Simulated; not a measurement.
# 1 ML Cr on Au(001), 2 substrate layers: parallel and opposed starts

A self-consistent run ends on one state, which hangs on the start. Several orders of 1 ML Cr on Au(001), 2 substrate layers are therefore started and their energies compared.

Main program and level: unnamed code; PBE; plane-wave spin-polarised DFT, collinear, PAW, self-consistent single point; PAW set soft_1.

Most raw output is cut from this account.

## (1) Set-up

The cell holds 3 atoms: 2 Au and 1 Cr. Cell: a = 2.878 Å, b = 2.878 Å, c = 17.838 Å, α = 90.0°, β = 90.0°, γ = 90.0°. pseudomorphic film on the measured substrate lattice, hard-sphere layer spacings, unrelaxed, 14 A of vacuum. Vacuum lies along c.

Structure file:

```cif
data_structure
_symmetry_space_group_name_H-M 'P 1'
_symmetry_Int_Tables_number 1
_cell_length_a 2.8779
_cell_length_b 2.8779
_cell_length_c 17.8382
_cell_angle_alpha 90.000
_cell_angle_beta 90.000
_cell_angle_gamma 90.000
_cell_volume 147.74
loop_
_atom_site_label
_atom_site_type_symbol
_atom_site_fract_x
_atom_site_fract_y
_atom_site_fract_z
_atom_site_occupancy
Au1 Au 0.00000 0.00000 0.39242 1
Au2 Au 0.50000 0.50000 0.50650 1
Cr3 Cr 0.00000 0.00000 0.60758 1
```

## (2) Order 1, typed as ferro +

The density is converged from the given moments; the state reached depends on that start.

All moments start parallel, the simplest order.

input.yaml

```yaml
crystal:
  lattice:
    - [2.877925, 0.0, 0.0]
    - [0.0, 2.877925, 0.0]
    - [0.0, 0.0, 17.8382]
  atoms:
    - { symbol: Au, position: [0.0, 0.0, 0.392416] }
    - { symbol: Au, position: [0.5, 0.5, 0.506497] }
    - { symbol: Cr, position: [0.0, 0.0, 0.607584], spin: 2.5 }
magnetization:
  spin_polarized: true
kpoints:
  mp_grid: { grid: [14, 14, 1] }
hamiltonian:
  xc: pbe
  pseudopotentials: { kind: paw, paw: { folder: soft_1 } }
scf:
  occupations: { method: fermi_dirac, width: 0.1 }
  lower_state_search: "off"
checkpoint:
  write: ground.run
  compress: false
  write_wavefunctions: false
  write_every: 100000
```

On the command line:

```
> dft run input.yaml --threads 4 --pin off --max-ram 8192MiB --backend cpu --events-out ev --progress --plain --runs-dir out
```

Run time: 10 s. Hardware: 4 threads of AMD EPYC 7R32 (Zen 2), shared host; peak memory 0.59 GiB.

Site moment by atom:

```csv
atom,site moment (μB)
Au1,0.00
Au2,0.08
Cr3,3.70
```

The run ends ferromagnetic, with moments up to 3.70 μB.

## (3) Run 2 (antiferro q=(1/2,1/2,0) +−)

Wavevectors q are in fractions of the reciprocal vectors of the first cell as typed.

Now an order with opposed moments, at the same cutoff and smearing.

This order needs a doubled cell of 6 atoms.

input.yaml, the sections that differ from step 2:

```yaml
crystal:
  lattice:
    - [5.75585, 0.0, 0.0]
    - [2.877925, 2.877925, 0.0]
    - [0.0, 0.0, 17.8382]
  atoms:
    - { symbol: Au, position: [0.0, 0.0, 0.392416] }
    - { symbol: Au, position: [0.5, 0.0, 0.392416] }
    - { symbol: Au, position: [0.0, 0.5, 0.506497] }
    - { symbol: Au, position: [0.5, 0.5, 0.506497] }
    - { symbol: Cr, position: [0.0, 0.0, 0.607584], spin: 2.5 }
    - { symbol: Cr, position: [0.5, 0.0, 0.607584], spin: -2.5 }
kpoints:
  mp_grid: { grid: [7, 14, 1] }
# magnetization, hamiltonian, scf, checkpoint: as in step 2
```

The job ended after 11 s (4 threads; peak memory 0.99 GiB).

Site moment by atom:

| atom | site moment (μB) |
| --- | --- |
| Au1 | -0.03 |
| Au2 | 0.03 |
| Au3 | 0.00 |
| Au4 | 0.00 |
| Cr5 | 3.51 |
| Cr6 | -3.51 |

The run ends antiferromagnetic, with moments up to 3.51 μB, 127 meV an atom below the first run in free energy.

## (4) Start 3: antiferro q=(0,1/2,0) +−

A self-consistent run from these starting moments shows which magnetic state they lead to.

This order needs a doubled cell of 6 atoms.

This run holds the same structure in another cell (a 5.756 → 2.878 Å, b 4.070 → 5.756 Å, γ 45.0 → 90.0°).

input.yaml, the sections that differ from step 3:

```yaml
crystal:
  lattice:
    - [2.877925, 0.0, 0.0]
    - [0.0, 5.75585, 0.0]
    - [0.0, 0.0, 17.8382]
  atoms:
    - { symbol: Au, position: [0.0, 0.0, 0.392416] }
    - { symbol: Au, position: [0.0, 0.5, 0.392416] }
    - { symbol: Au, position: [0.5, 0.25, 0.506497] }
    - { symbol: Au, position: [0.5, 0.75, 0.506497] }
    - { symbol: Cr, position: [0.0, 0.0, 0.607584], spin: 2.5 }
    - { symbol: Cr, position: [0.0, 0.5, 0.607584], spin: -2.5 }
kpoints:
  mp_grid: { grid: [14, 7, 1] }
# magnetization, hamiltonian, scf, checkpoint: as in step 3
```

Wall time 16 s (4 threads); peak memory 1.1 GiB; 59 s of CPU time.

Site moment by atom:

```
atom  site moment (μB)
 Au1              0.02
 Au2             -0.02
 Au3              0.00
 Au4              0.00
 Cr5              3.62
 Cr6             -3.62
```

The run ends antiferromagnetic, with moments up to 3.62 μB, 93.2 meV an atom below the first run in free energy.

## (5) Ranking

Lowest of the starts tried; no proof of the ground state. Ranking, by row:

```
               typed order        final state  order kept  energy over the lowest (meV an atom)  energy (meV a magnetic atom)  largest moment (μB)  net moment (μB a cell)  atoms
antiferro q=(1/2,1/2,0) +-  antiferromagnetic         yes                                     0                             0                3.511                       0      6
  antiferro q=(0,1/2,0) +-  antiferromagnetic         yes                                 33.98                           102                3.619                       0      6
                   ferro +      ferromagnetic         yes                                 127.1                         381.4                3.697                   4.408      3
```

## (6) Check by the couplings

Couplings from a run on the lowest state (constrained moments), the nearest shells, then any above a tenth of the largest J:

```
 pair  distance (Å)  mean J (meV)  range within the shell (meV)
Cr–Cr          2.88         -42.2                             0
Cr–Cr          4.07         -15.7                             0
Cr–Cr          5.76         0.262                             0
Cr–Cr          6.44         -1.80                             0
```

With E = −Σ J e·e over ordered pairs, summed pair by pair out to 8.14 Å, the orders cost (meV a magnetic atom):

| typed order | self-consistent | from the couplings |
| --- | --- | --- |
| antiferro q=(1/2,1/2,0) +- | 0.0 | 0.0 |
| antiferro q=(0,1/2,0) +- | 102.0 | 57.5 |
| ferro + | 381.4 | 366.2 |

## (7) Results

```
lowest state found                : antiferromagnetic (typed antiferro q=(1/2,1/2,0) +−)
largest site moment in that state : 3.51 μB
net moment a cell in that state   : 0 μB
next state                        : antiferromagnetic, 102 meV a magnetic atom higher
```

What this shows: Of the runs that finished, the antiferromagnetic state from the start «antiferro q=(1/2,1/2,0) +−» lies lowest, with moments up to 3.51 μB, 102 meV a magnetic atom below the next, another antiferromagnetic state. The moments on Cr change by no more than 6 % between the orders, so they keep their size. The couplings rank the orders as the self-consistent runs do; the largest miss is 44.5 meV, on an order at 102 meV.

**Limits.** Only free energies at a smearing of 0.1 eV are compared; with states at the Fermi level the differences shift at zero width. Only 3 distinct collinear end states were compared; further patterns, canted and longer-period orders are not in the ranking. The program's own search for lower states was off in the run that this rests on.

[Logs and program files are shortened in this print: banners, set-up blocks, solver, clock and traceback lines can be left out without a mark of their own.]

[Logs are printed without paths, hosts, clocks, repeated set-up lines and the standing remarks that a program may print on its own settings, such as how far it seeks lower states.]

[Hosts, paths, dates, database ids (printed as entryN), source tags and the programs' standing remarks are cut or masked in the printed files.]

[Where a cell is said to come from a database of computed structures, the database is the Materials Project.]
